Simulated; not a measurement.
# Simulated STM of Cu(111)-(2x2)-H, fcc site, part 2 of 3

Aim: Tersoff-Hamann images and vacuum spectra of Cu(111)-(2x2)-H, fcc site.

Plane-wave DFT, PBE-D3(BJ), built-in PAW (the session's first sound run).

So far, work function, upper face (eV): step 2 (relaxing the slab) 4.75.

## (3) Band densities for the images

This step: plane-wave DFT, PBE-D3(BJ), built-in PAW; Tersoff-Hamann images.

In the Tersoff-Hamann model the current follows the density of the states between the Fermi level and the bias, at the tip's place. That density is a faint tail, so the mesh is dense, empty bands are added and converged tightly, and narrow windows give the spectrum.

input.yaml reads:

```yaml
crystal:
  lattice:
    - [5.1053109602, 0.0, 0.0]
    - [2.5526554801, 4.4213289857, 0.0]
    - [0.0, 0.0, 24.0215722815]
  atoms:
    - { symbol: Cu, position: [0.0, 0.0, 0.3538486116] }
    - { symbol: Cu, position: [0.0, 0.5, 0.3538486116] }
    - { symbol: Cu, position: [0.5, 0.0, 0.3538486116] }
    - { symbol: Cu, position: [0.5, 0.5, 0.3538486116] }
    - { symbol: Cu, position: [0.1666666667, 0.1666666667, 0.4406137262] }
    - { symbol: Cu, position: [0.1666666667, 0.6666666667, 0.4406137262] }
    - { symbol: Cu, position: [0.6666666667, 0.1666666667, 0.4406137262] }
    - { symbol: Cu, position: [0.6666666667, 0.6666666667, 0.4406137262] }
    - { symbol: Cu, position: [0.3333025618, 0.3333025618, 0.5245237718] }
    - { symbol: Cu, position: [0.3333025618, 0.8333948764, 0.5245237718] }
    - { symbol: Cu, position: [0.8333948764, 0.3333025618, 0.5245237718] }
    - { symbol: Cu, position: [0.8333333333, 0.8333333333, 0.527541464] }
    - { symbol: Cu, position: [0.0001928119, 0.0001928119, 0.6117804839] }
    - { symbol: Cu, position: [0.0001928119, 0.4996143762, 0.6117804839] }
    - { symbol: Cu, position: [0.4996143762, 0.0001928119, 0.6117804839] }
    - { symbol: Cu, position: [0.5, 0.5, 0.6084454424] }
    - { symbol: H, position: [0.1666666667, 0.1666666667, 0.6498524059] }
kpoints:
  mp_grid: { grid: [12, 12, 1] }
hamiltonian:
  xc: pbe
  dispersion: d3bj
scf:
  occupations: { method: fermi_dirac, width: 0.05 }
  convergence: { dr2_threshold: 1.0e-09 }
  n_extra_bands: 33
efield:
  axis: 3
  dipole_correction: true
  ramp_position: 0.97
  ramp_width: 0.06
output:
  band_densities:
    - { e_range: [-0.3, 0] }
    - { e_range: [-1.0, 0] }
    - { e_range: [-2.0, 0] }
    - { e_range: [0, 0.3] }
    - { e_range: [0, 1.0] }
    - { e_range: [0, 2.0] }
    - { e_range: [-2.0, -1.8] }
    - { e_range: [-1.8, -1.6] }
    - { e_range: [-1.6, -1.4] }
    - { e_range: [-1.4, -1.2] }
    - { e_range: [-1.2, -1.0] }
    - { e_range: [-1.0, -0.8] }
    - { e_range: [-0.8, -0.6] }
    - { e_range: [-0.6, -0.4] }
    - { e_range: [-0.4, -0.2] }
    - { e_range: [-0.2, 0.0] }
    - { e_range: [0.0, 0.2] }
    - { e_range: [0.2, 0.4] }
    - { e_range: [0.4, 0.6] }
    - { e_range: [0.6, 0.8] }
    - { e_range: [0.8, 1.0] }
    - { e_range: [1.0, 1.2] }
    - { e_range: [1.2, 1.4] }
    - { e_range: [1.4, 1.6] }
    - { e_range: [1.6, 1.8] }
    - { e_range: [1.8, 2.0] }
  band_residual_tolerance: 0.0001
  dos: { projected: true, e_range: [-5, 4] }
  write_potential: true
  write_density: true
  volumetric_format: npy
basis:
  ecutwfc: "600 eV"
```

Launch:

```bash
dft run input.yaml --threads 4 --pin off --max-ram 12288MiB --backend cpu --events-out ev --progress --plain --runs-dir out
```

Numbers of over 12 decimals in the logs are rounded to 6 here.

The log of the run:

```text
[...]
Crystal: 17 atoms, lattice volume = 542.221 Å³
Basis set: ecut = 600 eV, 18113 PW (Γ)
Bands: 186, of which v1, the nominal top of the filled ones, is band 153 counted from 1 (152 counted from 0)
Symmetry: 6 space group operations
[...]
k-points: 19 of 144 (time reversal used)
[...]
SCF iter   1: F=—  HF=-106022.226577 eV  |F-HF|=—  |Δ(HF+E_count)|=         —  Δρ=1.80e-3  dr2=1.45e-1  ethr=1.77e-3  p=0.026 e·Å  D=8.68e-3 V/Å  ΔV_dip=-0.21 eV  dr2_dipole=8.11e-3  V_vac-E_F(+/−)=4.55/4.76 eV  ⟨swp⟩=6.6  Hψ=14198  notcnv=0  defer=319
[...]
SCF iter  14: F=-106022.236041 eV  HF=-106022.236041 eV  |F-HF|=3.35e-10  |Δ(HF+E_count)|=  7.42e-10  Δρ=3.05e-7  dr2=5.25e-10  ethr=1.00e-12  p=0.002 e·Å  D=6.75e-4 V/Å  ΔV_dip=-0.02 eV  dr2_dipole=1.21e-10  V_vac-E_F(+/−)=4.80/4.82 eV  ⟨swp⟩=19.8  Hψ=18039  notcnv=0
SCF 1 converged in 14 iterations: F = -106022.236041 eV  dr2 = 5.25e-10
[...]
WARN: The output density's exchange-correlation potential varies sharply where the density is thin. Do not read a vacuum level from v_tot or v_xc, or from such a field of the output density. On a cell that repeats whose density bears no net charge and no dipole along the vacuum's axis use v_es (v_loc + v_h of the components); under efield.dipole_correction with no amplitude use v_es + v_field, which holds any externa [...]
SCF converged after 14 iterations
Free energy (F): -106022.236041 eV
[...]
Internal energy: -106022.191994 eV  (E = F + TS)
E sigma→0 (E₀):  -106022.214017 eV
Entropy (-TS):   -0.044048 eV (-2.591 meV/atom)
Fermi energy:    2.784827 eV
Dipole field:    D = 0.000684 V/Å  (p = 0.002050 e·Å, saw-weighted, corrected)
Work function:   Φ+ = 4.8017 eV   Φ− = 4.8181 eV
[...]
--- Band table (eV; the first three rows and the last of 19) ---
  k-point 0: bands = [... 149 lower, 2.4984, 2.4984, 2.5401, 3.1771, 3.5325, 3.5325, 3.8138, 4.1009, ... 29 higher]
  k-point 1: bands = [... 149 lower, 2.2703, 2.5248, 2.5965, 2.9110, 3.2471, 3.4110, 3.7348, 4.0512, ... 29 higher]
  k-point 2: bands = [... 149 lower, 2.1122, 2.4566, 2.5699, 2.7781, 3.2174, 3.2653, 3.4557, 4.0806, ... 29 higher]
  k-point 18: bands = [... 149 lower, 1.2035, 1.8324, 2.1267, 2.1345, 3.4948, 4.2175, 4.2215, 5.7111, ... 29 higher]
--- Band densities, each state counted as filled ---
  window                                       electrons  max residual (eV)  cut levels
  e_range: [-0.3, 0]                            1.958333             3.5e-6           0
  e_range: [-1, 0]                              6.138889             3.5e-6           0
  e_range: [-2, 0]                             48.847222             3.5e-6           0
  e_range: [0, 0.3]                             1.125000             1.8e-5           0
  e_range: [0, 1]                               4.736111             1.9e-5           0
  e_range: [0, 2]                               9.625000             1.9e-5           0
  e_range: [-2, -1.8]                          13.041667             4.9e-7           0
  e_range: [-1.8, -1.6]                        14.958333             5.3e-7           0
  e_range: [-1.6, -1.4]                        11.500000             5.2e-7           0
  e_range: [-1.4, -1.2]                         2.250000             4.9e-7           0
  e_range: [-1.2, -1]                           0.958333             5.3e-7           0
  e_range: [-1, -0.8]                           1.611111             7.3e-7           0
  e_range: [-0.8, -0.6]                         1.319444             7.7e-7           0
  e_range: [-0.6, -0.4]                         0.500000             7.8e-7           0
  e_range: [-0.4, -0.2]                         1.500000             6.9e-7           0
  e_range: [-0.2, 0]                            1.208333             3.5e-6           0
  e_range: [0, 0.2]                             1.041667             1.7e-5           0
  e_range: [0.2, 0.4]                           0.430556             1.9e-5           0
  e_range: [0.4, 0.6]                           1.875000             1.9e-5           0
  e_range: [0.6, 0.8]                           0.680556             1.6e-5           0
  e_range: [0.8, 1]                             0.708333             1.2e-5           0
  e_range: [1, 1.2]                             1.013889             1.3e-5           0
  e_range: [1.2, 1.4]                           1.277778             1.1e-5           0
  e_range: [1.4, 1.6]                           1.013889             1.1e-5           0
  e_range: [1.6, 1.8]                           0.791667             9.5e-6           0
  e_range: [1.8, 2]                             0.791667             8.5e-6           0
```

The job ended after 1.8 min (4 threads of Intel Xeon Platinum 8375C at 2.90GHz (Ice Lake), shared host; peak memory 5.3 GiB; 7.1 min of CPU time).

The column dr2 measures how far the density is from self-consistency, as an energy; F and HF (Harris–Foulkes) agree once it is small.

Numbers from this step:

```yaml
energy_at_zero_smearing: -106022.2140 eV
work_function_upper_face: 4.802 eV
dipole_along_the_normal: 0.002050 e·Å
decay_constant_at_minus_0p3_v: 1.202 Å⁻¹
decay_constant_at_minus_1_v: 1.236 Å⁻¹
decay_constant_at_minus_2_v: 1.269 Å⁻¹
decay_constant_at_plus_0p3_v: 1.177 Å⁻¹
decay_constant_at_plus_1_v: 1.116 Å⁻¹
decay_constant_at_plus_2_v: 1.079 Å⁻¹
```

Tip height over the top atom over a1 and a2. Constant current at the density 3.486e-06 e/Å^3, sample bias +0.3 V.

Values in Å, 12 rows by 16 columns, each cell a mean:
```
3.51 3.53 3.55 3.57 3.57 3.57 3.56 3.54 3.52 3.49 3.48 3.47 3.47 3.47 3.48 3.50
3.48 3.49 3.51 3.52 3.52 3.53 3.52 3.51 3.50 3.49 3.48 3.47 3.47 3.47 3.47 3.48
3.47 3.47 3.47 3.47 3.48 3.48 3.48 3.48 3.47 3.47 3.47 3.47 3.47 3.47 3.47 3.47
3.47 3.46 3.45 3.45 3.44 3.44 3.44 3.44 3.44 3.45 3.45 3.46 3.47 3.47 3.47 3.47
3.48 3.47 3.46 3.45 3.43 3.42 3.42 3.42 3.42 3.43 3.44 3.45 3.47 3.48 3.49 3.49
3.51 3.50 3.49 3.47 3.45 3.43 3.42 3.41 3.41 3.42 3.43 3.45 3.47 3.49 3.51 3.51
3.55 3.54 3.53 3.51 3.48 3.45 3.43 3.41 3.41 3.41 3.43 3.45 3.47 3.50 3.53 3.54
3.58 3.58 3.57 3.55 3.53 3.49 3.46 3.44 3.42 3.42 3.43 3.45 3.48 3.51 3.54 3.56
3.59 3.61 3.61 3.60 3.57 3.54 3.50 3.47 3.45 3.43 3.43 3.45 3.47 3.51 3.54 3.57
3.59 3.61 3.62 3.62 3.60 3.57 3.54 3.50 3.48 3.45 3.44 3.45 3.47 3.50 3.54 3.57
3.57 3.60 3.61 3.62 3.61 3.59 3.57 3.53 3.50 3.47 3.46 3.46 3.47 3.49 3.52 3.55
3.54 3.56 3.59 3.60 3.60 3.59 3.57 3.54 3.52 3.49 3.47 3.47 3.47 3.48 3.50 3.52
```
Columns: a1 from 0 to 0.978; rows upwards: a2 from 0 to 0.978.

Tip height over the top atom over a1 and a2. Constant current at the density 4.261e-06 e/Å^3, sample bias -0.3 V.

Values in Å, 12 rows by 16 columns, each cell a mean:
```
3.51 3.49 3.47 3.46 3.45 3.46 3.47 3.49 3.50 3.52 3.54 3.55 3.55 3.55 3.54 3.52
3.53 3.51 3.50 3.48 3.47 3.47 3.48 3.49 3.50 3.52 3.54 3.55 3.56 3.56 3.55 3.54
3.54 3.53 3.51 3.50 3.49 3.49 3.49 3.49 3.50 3.52 3.53 3.54 3.55 3.56 3.55 3.55
3.54 3.53 3.52 3.51 3.51 3.50 3.50 3.50 3.50 3.51 3.52 3.53 3.54 3.55 3.55 3.55
3.53 3.53 3.52 3.52 3.51 3.51 3.51 3.51 3.51 3.51 3.51 3.52 3.52 3.53 3.53 3.53
3.51 3.51 3.51 3.51 3.51 3.51 3.51 3.51 3.51 3.51 3.51 3.51 3.51 3.51 3.51 3.51
3.48 3.48 3.48 3.49 3.49 3.50 3.50 3.51 3.51 3.51 3.50 3.50 3.49 3.49 3.48 3.48
3.46 3.46 3.46 3.46 3.47 3.48 3.49 3.50 3.51 3.51 3.50 3.50 3.49 3.48 3.47 3.46
3.44 3.44 3.44 3.44 3.45 3.47 3.48 3.49 3.50 3.51 3.51 3.50 3.49 3.48 3.46 3.45
3.45 3.44 3.43 3.43 3.44 3.45 3.47 3.49 3.50 3.51 3.52 3.52 3.51 3.49 3.47 3.46
3.46 3.45 3.43 3.43 3.44 3.45 3.47 3.49 3.50 3.52 3.53 3.53 3.52 3.51 3.49 3.48
3.49 3.47 3.45 3.44 3.44 3.45 3.47 3.48 3.50 3.52 3.53 3.54 3.54 3.53 3.52 3.50
```
Columns: a1 from 0 to 0.978; rows upwards: a2 from 0 to 0.978.

Tip height over the top atom over a1 and a2. Constant current at the density 8.340e-06 e/Å^3, sample bias -1 V.

Values in Å, 12 rows by 16 columns, each cell a mean:
```
3.508 3.504 3.501 3.500 3.499 3.500 3.501 3.503 3.507 3.513 3.518 3.521 3.523 3.521 3.517 3.512
3.513 3.507 3.500 3.495 3.492 3.491 3.493 3.497 3.502 3.510 3.517 3.523 3.527 3.527 3.524 3.519
3.517 3.510 3.500 3.493 3.488 3.485 3.485 3.489 3.494 3.502 3.510 3.518 3.524 3.527 3.526 3.522
3.517 3.510 3.501 3.493 3.487 3.483 3.481 3.482 3.486 3.492 3.500 3.508 3.516 3.521 3.523 3.521
3.513 3.508 3.501 3.493 3.487 3.482 3.480 3.480 3.481 3.485 3.490 3.497 3.505 3.511 3.515 3.515
3.508 3.506 3.499 3.493 3.487 3.482 3.480 3.479 3.479 3.481 3.483 3.488 3.494 3.501 3.506 3.509
3.505 3.504 3.500 3.494 3.488 3.483 3.480 3.479 3.479 3.479 3.480 3.483 3.487 3.493 3.499 3.503
3.504 3.506 3.503 3.499 3.492 3.487 3.483 3.481 3.481 3.481 3.481 3.482 3.484 3.489 3.495 3.501
3.504 3.508 3.508 3.505 3.499 3.493 3.489 3.486 3.486 3.486 3.486 3.486 3.487 3.490 3.495 3.500
3.504 3.509 3.511 3.510 3.506 3.501 3.497 3.494 3.494 3.494 3.495 3.495 3.494 3.495 3.497 3.501
3.504 3.507 3.509 3.510 3.509 3.506 3.504 3.502 3.502 3.504 3.505 3.506 3.505 3.503 3.502 3.503
3.506 3.505 3.505 3.505 3.505 3.505 3.505 3.505 3.507 3.511 3.514 3.516 3.516 3.514 3.511 3.507
```
Columns: a1 from 0 to 0.978; rows upwards: a2 from 0 to 0.978.

Tip height over the top atom over a1 and a2. Constant current at the density 1.213e-05 e/Å^3, sample bias -2 V.

Ten even steps from '0' (3.469 Å) to '9' (3.532 Å):
```
66677777776666666666666
66666666666666666666666
66555555555556666666666
65544433344445566677666
65443332223334556667666
65433222112223445666666
65433211111112334566666
65433211000011233456666
65433210000000123455666
65543210000000012345666
66543211000000011234566
66654321000000001234566
77665321100000001234566
77766432110000001124567
78877643211000001123567
78888764321110011223567
88999876432211111233567
89999987643322222234567
78999998765433333334567
78999998766544333344567
78899998876655444445566
77888988877665555555666
67777887777666666666666
```
Columns: a1 from 0 to 0.978; rows upwards: a2 from 0 to 0.978.

Density over a1 and a2. Constant height 3.5 Å over the top atom, sample bias +2 V.

Values in units of 1e-5 e/Å³, 12 rows by 16 columns, each cell a mean:
```
4.5 4.3 4.1 3.9 3.9 3.9 4.0 4.2 4.5 4.7 4.9 5.1 5.1 5.1 4.9 4.7
4.8 4.6 4.4 4.2 4.1 4.1 4.2 4.3 4.5 4.7 4.9 5.1 5.2 5.2 5.1 5.0
5.0 4.9 4.7 4.6 4.4 4.4 4.4 4.5 4.6 4.7 4.9 5.0 5.2 5.2 5.2 5.1
5.0 4.9 4.8 4.7 4.7 4.6 4.6 4.6 4.7 4.7 4.8 4.9 5.0 5.1 5.1 5.1
4.8 4.8 4.8 4.8 4.8 4.7 4.7 4.7 4.7 4.8 4.8 4.8 4.8 4.8 4.8 4.8
4.5 4.5 4.6 4.6 4.7 4.7 4.8 4.8 4.8 4.8 4.7 4.7 4.6 4.6 4.5 4.5
4.2 4.2 4.2 4.3 4.4 4.6 4.7 4.8 4.8 4.8 4.7 4.6 4.5 4.3 4.2 4.2
3.9 3.9 3.9 4.0 4.1 4.3 4.5 4.7 4.7 4.8 4.7 4.6 4.4 4.2 4.1 3.9
3.7 3.6 3.6 3.7 3.9 4.1 4.3 4.5 4.7 4.7 4.7 4.6 4.5 4.3 4.0 3.8
3.7 3.6 3.5 3.6 3.7 3.9 4.1 4.4 4.6 4.7 4.8 4.8 4.6 4.4 4.1 3.9
3.9 3.7 3.6 3.6 3.6 3.8 4.0 4.3 4.5 4.7 4.9 4.9 4.8 4.6 4.4 4.1
4.2 4.0 3.8 3.7 3.7 3.8 4.0 4.2 4.5 4.7 4.9 5.0 5.0 4.9 4.7 4.4
```
Columns: a1 from 0 to 0.978; rows upwards: a2 from 0 to 0.978.

Table of local density of states 4 A over the top atom by energy, zero at the Fermi level; values in e/(Å³ eV):

| energy (eV) | mean over the cell | over H (atom 17) | over Cu (atom 13) |
| --- | --- | --- | --- |
| -1.90 | 1.0e-6 | 1.1e-6 | 1.1e-6 |
| -1.70 | 7.2e-7 | 6.7e-7 | 7.2e-7 |
| -1.50 | 1.3e-6 | 1.3e-6 | 1.3e-6 |
| -1.30 | 1.0e-6 | 1.5e-6 | 1.1e-6 |
| -1.10 | 8.9e-7 | 1.2e-6 | 9.4e-7 |
| -0.90 | 1.6e-6 | 1.8e-6 | 1.6e-6 |
| -0.70 | 2.2e-6 | 2.5e-6 | 2.3e-6 |
| -0.50 | 1.1e-6 | 1.8e-6 | 1.2e-6 |
| -0.30 | 2.5e-6 | 2.0e-6 | 2.4e-6 |
| -0.10 | 4.7e-6 | 4.1e-6 | 4.7e-6 |
| 0.10 | 4.5e-6 | 6.1e-6 | 4.8e-6 |
| 0.30 | 2.0e-6 | 1.4e-6 | 1.9e-6 |
| 0.50 | 1.1e-5 | 1.0e-5 | 1.1e-5 |
| 0.70 | 5.6e-6 | 6.2e-6 | 5.7e-6 |
| 0.90 | 6.6e-6 | 3.8e-6 | 6.2e-6 |
| 1.10 | 7.3e-6 | 6.0e-6 | 7.2e-6 |
| 1.30 | 8.0e-6 | 6.4e-6 | 7.8e-6 |
| 1.50 | 7.2e-6 | 8.7e-6 | 7.5e-6 |
| 1.70 | 1.5e-5 | 8.0e-6 | 1.4e-5 |
| 1.90 | 9.7e-6 | 4.0e-6 | 8.9e-6 |

States from -0.3 to 0 eV. The planar mean of the window's density by height over the top atom:

| height over the top atom (Å) | planar mean of the window's density (e/Å³) |
| --- | --- |
| 1.50 | 4.2e-4 |
| 1.75 | 2.4e-4 |
| 2.00 | 1.4e-4 |
| 2.25 | 7.9e-5 |
| 2.50 | 4.5e-5 |
| 2.75 | 2.5e-5 |
| 3.00 | 1.4e-5 |
| 3.25 | 7.7e-6 |
| 3.50 | 4.3e-6 |
| 3.75 | 2.3e-6 |
| 4.00 | 1.3e-6 |
| 4.25 | 7.0e-7 |
| 4.50 | 3.8e-7 |
| 4.75 | 2.1e-7 |
| 5.00 | 1.1e-7 |
| 5.25 | 6.2e-8 |
| 5.50 | 3.4e-8 |
| 5.75 | 1.9e-8 |
| 6.00 | 1.0e-8 |
| 6.25 | 5.5e-9 |
| 6.50 | 3.0e-9 |
| 6.75 | 1.6e-9 |

Projected DOS per atom over height of the atomic layer and energy from the Fermi level. Layers: Cu4 Cu4 Cu4 Cu4 H from below.

Ten even steps from '_' (0.04 states/eV) to '@' (4.90 states/eV), each cell a mean:
```
__________
__________
__________
__________
__________
__________
__________
__________
__________
__________
__________
__________
..________
%%##**++__
@@**##@@__
##++++##__
@@####@@__
==++++++__
--======__
::====::__
..----::__
__::::..__
```
Columns: height of the atomic layer (Å) from 8.5 to 15.6 (not evenly spaced); rows upwards: energy from the Fermi level (eV) from -4.97 to 3.92.

Band density in the ca plane at fractional y = 0.167, with atoms of Cu and H within 0.2 Å of it.

Ten steps, logarithmic in the rise over the least value, from '0' (0.00 Å⁻³) to '9' (0.16 Å⁻³), each cell a mean:
```
23333222333333343322333221100000000000000000
23333222333333343322333321100000000000000000
23333223344333333333333321100000000000000000
23333223587333333333333321100000000000000000
22333223699433333323333321100000000000000000
23333223576333333333333321100000000000000000
23333223343333333333333321100000000000000000
23333222333333343322343321100000000000000000
23333222333333343322333221100000000000000000
23333223344332333322222221100000000000000000
23332223687432233322212332100000000000000000
23332123799532233322112442100000000000000000
23332223577432233322222332100000000000000000
23333222343332333322232221100000000000000000
```
Columns run along c (16.0 Å, from fractional 0.30 to 0.96 of the cell), rows up along a (5.1 Å). Atoms in or near the plane, at fractional coordinates: Cu at (0.44, 0.17), Cu at (0.44, 0.67), H at (0.65, 0.17).

Band density in the ca plane at fractional y = 0.167, with atoms of Cu and H within 0.2 Å of it.

Ten steps, logarithmic in the rise over the least value, from '0' (0.00 Å⁻³) to '9' (0.58 Å⁻³), each cell a mean:
```
23333222222222333222332221000000000000000000
23333222222222333222333221000000000000000000
22333222344222232222333221000000000000000000
22332222587422222222233221000000000000000000
22322223799532222222233221000000000000000000
22332222577422222222233221000000000000000000
22333222333222232222333221000000000000000000
23333222222222333222333221000000000000000000
22333222222222333222232221100000000000000000
22332222344222233222222322100000000000000000
22222223587422222221123442100000000000000000
12222223799422222221123553100000000000000000
22222223577322222221123442100000000000000000
22333222333222233222222222100000000000000000
```
Columns run along c (16.0 Å, from fractional 0.30 to 0.96 of the cell), rows up along a (5.1 Å). Atoms in or near the plane, at fractional coordinates: Cu at (0.44, 0.17), Cu at (0.44, 0.67), H at (0.65, 0.17).

Band density in the ca plane at fractional y = 0.167, with atoms of Cu and H within 0.2 Å of it.

Values in Å⁻³, 8 rows by 16 columns, each cell a mean:
```
0.1 0.2 0.0 0.0 0.0 0.2 0.0 0.1 0.1 0.0 0.0 0.0 0.0 0.0 0.0 0.0
0.0 0.1 0.0 0.6 0.1 0.1 0.0 0.1 0.0 0.0 0.0 0.0 0.0 0.0 0.0 0.0
0.0 0.0 0.1 4.2 0.2 0.0 0.0 0.0 0.0 0.0 0.0 0.0 0.0 0.0 0.0 0.0
0.0 0.1 0.1 0.7 0.1 0.1 0.0 0.1 0.0 0.0 0.0 0.0 0.0 0.0 0.0 0.0
0.1 0.2 0.0 0.0 0.0 0.2 0.0 0.1 0.1 0.0 0.0 0.0 0.0 0.0 0.0 0.0
0.0 0.1 0.0 0.6 0.1 0.1 0.0 0.1 0.0 0.0 0.0 0.0 0.0 0.0 0.0 0.0
0.0 0.0 0.1 4.1 0.2 0.0 0.0 0.0 0.1 0.0 0.0 0.0 0.0 0.0 0.0 0.0
0.0 0.1 0.0 0.7 0.1 0.1 0.0 0.1 0.0 0.0 0.0 0.0 0.0 0.0 0.0 0.0
```
Columns run along c (16.0 Å, from fractional 0.30 to 0.96 of the cell), rows up along a (5.1 Å). Atoms in or near the plane, at fractional coordinates: Cu at (0.44, 0.17), Cu at (0.44, 0.67), H at (0.65, 0.17).

By hand: a state at energy E under a flat barrier decays with κ = 0.512 √(barrier in eV) Å⁻¹. For the window at +0.3 V the mean barrier is 4.80 − (+0.15) = 4.65 eV, so κ = 1.10 Å⁻¹ for states at the zone centre; the fit gives 1.18 Å⁻¹. It is larger, as for states with momentum along the surface, which decay faster.

Over the biases and setpoints the corrugation runs from 0.049 to 0.22 Å.

[end of part 2 of 3]

[Logs are printed without paths, hosts, clocks, repeated set-up lines and the standing remarks that a program may print on its own settings, such as how far it seeks lower states.]

[Hosts, paths, dates, database ids (printed as entryN), source tags and the programs' standing remarks are cut or masked in the printed files.]
